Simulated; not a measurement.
## Collinear magnetic orders of Au/1 ML Cr on Au(001), 2 substrate layers

Does Au/1 ML Cr on Au(001), 2 substrate layers prefer parallel or opposed moments?

Method: PBE; plane-wave spin-polarised DFT, collinear, PAW, relaxation of atoms; PAW set soft_1.

Report form: the programs' logs are mostly left out.

## (1) The structure

The cell holds 4 atoms: 3 Au and 1 Cr. Cell: a = 2.878 Å, b = 2.878 Å, c = 19.641 Å, α = 90.0°, β = 90.0°, γ = 90.0°. pseudomorphic film on the measured substrate lattice, hard-sphere layer spacings, unrelaxed, 14 A of vacuum. Vacuum lies along c.

## (2) A first, coarse relaxation

The free atoms are relaxed at fixed cell.

input.yaml

```yaml
crystal:
  lattice:
    - [2.877925, 0.0, 0.0]
    - [0.0, 2.877925, 0.0]
    - [0.0, 0.0, 19.6414]
  atoms:
    - { symbol: Au, position: [0.0, 0.0, 0.35639] }
    - { symbol: Au, position: [0.5, 0.5, 0.459998] }
    - { symbol: Cr, position: [0.0, 0.0, 0.551804], spin: 2.5 }
    - { symbol: Au, position: [0.5, 0.5, 0.64361] }
magnetization:
  spin_polarized: true
kpoints:
  mp_grid: { grid: [8, 8, 1] }
hamiltonian:
  xc: pbe
  pseudopotentials: { kind: paw, paw: { folder: soft_1 } }
scf:
  occupations: { method: fermi_dirac, width: 0.1 }
  lower_state_search: "off"
relax:
  adjacent_minimum: "off"
  f_tol: 0.05
  max_steps: 40
```

Command:

```bash
$ dft run input.yaml --threads 4 --pin off --max-ram 8192MiB --backend cpu --events-out ev --progress --plain --runs-dir out
```

Wall time 23 s (4 threads of Arm Neoverse N1, shared host); peak memory 0.53 GiB; 89 s of CPU time.

Relaxation path:

| step | energy less that of the first step (eV) | largest force component (eV/Å) |
| --- | --- | --- |
| 1 | 0.0000 | 0.6304 |
| 2 | -0.0786 | 0.1856 |
| 3 | -0.0822 | 0.0316 |

Forces are held to the 8 operations that the run works with; a distortion that breaks them can't arise in this run.

The atoms that moved most (Å):

| atom | dx | dy | dz | length |
| --- | --- | --- | --- | --- |
| Au1 | 0.000 | 0.000 | -0.187 | 0.187 |
| Au4 | 0.000 | 0.000 | 0.140 | 0.140 |
| Cr3 | 0.000 | 0.000 | 0.071 | 0.071 |
| Au2 | 0.000 | 0.000 | -0.024 | 0.024 |

Final coordinates:

```xyz
4
Lattice="2.8779 0.0000 0.0000 0.0000 2.8779 0.0000 0.0000 0.0000 19.6414" Properties=species:S:1:pos:R:3
Au    0.0000    0.0000    6.8127
Au    1.4390    1.4390    9.0110
Cr    0.0000    0.0000   10.9091
Au    1.4390    1.4390   12.7818
```

The relaxation ends 21 meV an atom lower, with a largest force component of 0.032 eV/Å.

## (3) Relaxing the structure

Starting from the last geometry, the atoms are relaxed further.

input.yaml, the sections that differ from step 2:

```yaml
crystal:
  lattice:
    - [2.877925, 0.0, 0.0]
    - [0.0, 2.877925, 0.0]
    - [0.0, 0.0, 19.6414]
  atoms:
    - { symbol: Au, position: [0.0, 0.0, 0.34685619] }
    - { symbol: Au, position: [0.5, 0.5, 0.45877521] }
    - { symbol: Cr, position: [0.0, 0.0, 0.55541187], spin: 2.5 }
    - { symbol: Au, position: [0.5, 0.5, 0.65075872] }
kpoints:
  mp_grid: { grid: [12, 12, 1] }
relax:
  adjacent_minimum: "off"
  f_tol: 0.01
  max_steps: 60
# magnetization, hamiltonian, scf: as in step 2
```

Wall time 38 s (4 threads); peak memory 0.63 GiB.

Relaxation path:

| step | energy less that of the first step (eV) | largest force component (eV/Å) |
| --- | --- | --- |
| 1 | 0.0000 | 0.0253 |
| 2 | -0.0001 | 0.0151 |
| 3 | -0.0001 | 0.0009 |

The run keeps the 8 symmetry operations that it works with, so distortions that break them were not tested.

Final coordinates:

```cif
data_structure
_symmetry_space_group_name_H-M 'P 1'
_symmetry_Int_Tables_number 1
_cell_length_a 2.8779
_cell_length_b 2.8779
_cell_length_c 19.6414
_cell_angle_alpha 90.000
_cell_angle_beta 90.000
_cell_angle_gamma 90.000
_cell_volume 162.68
loop_
_atom_site_label
_atom_site_type_symbol
_atom_site_fract_x
_atom_site_fract_y
_atom_site_fract_z
_atom_site_occupancy
Au1 Au 0.00000 0.00000 0.34713 1
Au2 Au 0.50000 0.50000 0.45866 1
Cr3 Cr 0.00000 0.00000 0.55537 1
Au4 Au 0.50000 0.50000 0.65063 1
```

First to last step the energy falls by 0.000 eV; the largest move, 0.005 Å, is that of Au1.

## (4) Order 1, typed as ferro +

A self-consistent run from these starting moments shows which magnetic state they lead to.

All moments start parallel, the simplest order.

input.yaml, the sections that differ from step 3:

```yaml
crystal:
  lattice:
    - [2.877925, 0.0, 0.0]
    - [0.0, 2.877925, 0.0]
    - [0.0, 0.0, 19.6414]
  atoms:
    - { symbol: Au, position: [0.0, 0.0, 0.34713241] }
    - { symbol: Au, position: [0.5, 0.5, 0.45866255] }
    - { symbol: Cr, position: [0.0, 0.0, 0.55537481], spin: 2.5 }
    - { symbol: Au, position: [0.5, 0.5, 0.65063221] }
checkpoint:
  write: ground.run
  compress: false
  write_wavefunctions: false
  write_every: 100000
# magnetization, kpoints, hamiltonian, scf: as in step 3
# relax: removed
```

Elapsed: 20 s, on 4 threads; peak memory 0.59 GiB.

Site moment by atom:

| atom | site moment (μB) |
| --- | --- |
| Au1 | 0.00 |
| Au2 | 0.06 |
| Cr3 | 3.36 |
| Au4 | 0.10 |

The run ends ferromagnetic, with moments up to 3.36 μB.

## (5) Run 2 (antiferro q=(1/2,1/2,0) +−)

Wavevectors q are in fractions of the reciprocal vectors of the first cell as typed.

Opposed moments come next; the k mesh has the same density, so that energies compare.

This order needs a doubled cell of 8 atoms.

input.yaml, the sections that differ from step 4:

```yaml
crystal:
  lattice:
    - [5.75585, 0.0, 0.0]
    - [2.877925, 2.877925, 0.0]
    - [0.0, 0.0, 19.6414]
  atoms:
    - { symbol: Au, position: [0.0, 0.0, 0.34713241] }
    - { symbol: Au, position: [0.5, 0.0, 0.34713241] }
    - { symbol: Au, position: [0.0, 0.5, 0.45866255] }
    - { symbol: Au, position: [0.5, 0.5, 0.45866255] }
    - { symbol: Cr, position: [0.0, 0.0, 0.55537481], spin: 2.5 }
    - { symbol: Cr, position: [0.5, 0.0, 0.55537481], spin: -2.5 }
    - { symbol: Au, position: [0.0, 0.5, 0.65063221] }
    - { symbol: Au, position: [0.5, 0.5, 0.65063221] }
kpoints:
  mp_grid: { grid: [6, 12, 1] }
output:
  write_density: true
  write_potential: true
  elf: true
  volumetric_format: npy
# magnetization, hamiltonian, scf, checkpoint: as in step 4
```

Run time: 34 s. Hardware: 4 threads; peak memory 1.5 GiB.

Site moment by atom:

| atom | site moment (μB) |
| --- | --- |
| Au1 | -0.01 |
| Au2 | 0.01 |
| Au3 | 0.00 |
| Au4 | 0.00 |
| Cr5 | 3.32 |
| Cr6 | -3.32 |
| Au7 | 0.00 |
| Au8 | 0.00 |

The run ends antiferromagnetic, with moments up to 3.32 μB, 95.9 meV an atom below the first run in free energy.

## (6) Start 3: antiferro q=(0,1/2,0) +−

The density is converged from the given moments; the state reached depends on that start.

This order needs a doubled cell of 8 atoms.

This run holds the same structure in another cell (a 5.756 → 2.878 Å, b 4.070 → 5.756 Å, γ 45.0 → 90.0°).

input.yaml, the sections that differ from step 5:

```yaml
crystal:
  lattice:
    - [2.877925, 0.0, 0.0]
    - [0.0, 5.75585, 0.0]
    - [0.0, 0.0, 19.6414]
  atoms:
    - { symbol: Au, position: [0.0, 0.0, 0.34713241] }
    - { symbol: Au, position: [0.0, 0.5, 0.34713241] }
    - { symbol: Au, position: [0.5, 0.25, 0.45866255] }
    - { symbol: Au, position: [0.5, 0.75, 0.45866255] }
    - { symbol: Cr, position: [0.0, 0.0, 0.55537481], spin: 2.5 }
    - { symbol: Cr, position: [0.0, 0.5, 0.55537481], spin: -2.5 }
    - { symbol: Au, position: [0.5, 0.25, 0.65063221] }
    - { symbol: Au, position: [0.5, 0.75, 0.65063221] }
kpoints:
  mp_grid: { grid: [12, 6, 1] }
# magnetization, hamiltonian, scf, checkpoint: as in step 5
# output: removed
```

Wall time 37 s (4 threads); peak memory 1.4 GiB.

Site moment by atom:

| atom | site moment (μB) |
| --- | --- |
| Au1 | 0.02 |
| Au2 | -0.02 |
| Au3 | 0.00 |
| Au4 | 0.00 |
| Cr5 | 3.38 |
| Cr6 | -3.38 |
| Au7 | 0.00 |
| Au8 | 0.00 |

The run ends antiferromagnetic, with moments up to 3.38 μB, 43.7 meV an atom below the first run in free energy.

## (7) The states side by side

Lowest of the starts tried; no proof of the ground state. Ranking, by row:

| typed order | final state | order kept | energy over the lowest (meV an atom) | energy (meV a magnetic atom) | largest moment (μB) | net moment (μB a cell) | atoms |
| --- | --- | --- | --- | --- | --- | --- | --- |
| antiferro q=(1/2,1/2,0) +- | antiferromagnetic | yes | 0 | 0 | 3.318 | 0 | 8 |
| antiferro q=(0,1/2,0) +- | antiferromagnetic | yes | 52.2 | 208.8 | 3.377 | 0 | 8 |
| ferro + | ferromagnetic | yes | 95.87 | 383.5 | 3.358 | 3.815 | 4 |

## (8) Do the couplings give these energies?

Couplings from a run on the lowest state (constrained moments), the nearest shells, then any above a tenth of the largest J:

| pair | distance (Å) | mean J (meV) | range within the shell (meV) |
| --- | --- | --- | --- |
| Cr–Cr | 2.88 | -47.1 | 0 |
| Cr–Cr | 4.07 | 0.596 | 0 |
| Cr–Cr | 5.76 | 4.59 | 0 |
| Cr–Cr | 6.44 | 0.370 | 0 |
| Cr–Cr | 8.14 | -0.521 | 0 |

With E = −Σ J e·e over ordered pairs, summed pair by pair out to 8.63 Å, the orders cost (meV a magnetic atom):

| typed order | self-consistent | from the couplings |
| --- | --- | --- |
| antiferro q=(1/2,1/2,0) +- | 0.0 | 0.0 |
| antiferro q=(0,1/2,0) +- | 208.8 | 191.0 |
| ferro + | 383.5 | 372.5 |

## (9) Outcome

```json
{
 "lowest state found": "antiferromagnetic (typed antiferro q=(1/2,1/2,0) +−)",
 "largest site moment in that state": "3.32 μB",
 "net moment a cell in that state": "0 μB",
 "next state": "antiferromagnetic, 209 meV a magnetic atom higher"
}
```

**Reading.** Of the runs that finished, the antiferromagnetic state from the start «antiferro q=(1/2,1/2,0) +−» lies lowest, with moments up to 3.32 μB, 209 meV a magnetic atom below the next, another antiferromagnetic state. The moments on Cr change by no more than 2 % between the orders, so they keep their size. The couplings rank the orders as the self-consistent runs do; the largest miss is 17.8 meV, on an order at 209 meV.

Caveats: Only free energies at a smearing of 0.1 eV are compared; with states at the Fermi level the differences shift at zero width. Only 3 distinct end states were reached, which is no proof of the ground state: further patterns and wavevectors are not in the ranking. The program's own search for lower states was off in the run that this rests on.

[Logs and program files are shortened in this print: banners, set-up blocks, solver, clock and traceback lines can be left out without a mark of their own.]

[Logs are printed without paths, hosts, clocks, repeated set-up lines and the standing remarks that a program may print on its own settings, such as how far it seeks lower states.]

[Hosts, paths, dates, database ids (printed as entryN), source tags and the programs' standing remarks are cut or masked in the printed files.]

[Where a cell is said to come from a database of computed structures, the database is the Materials Project.]
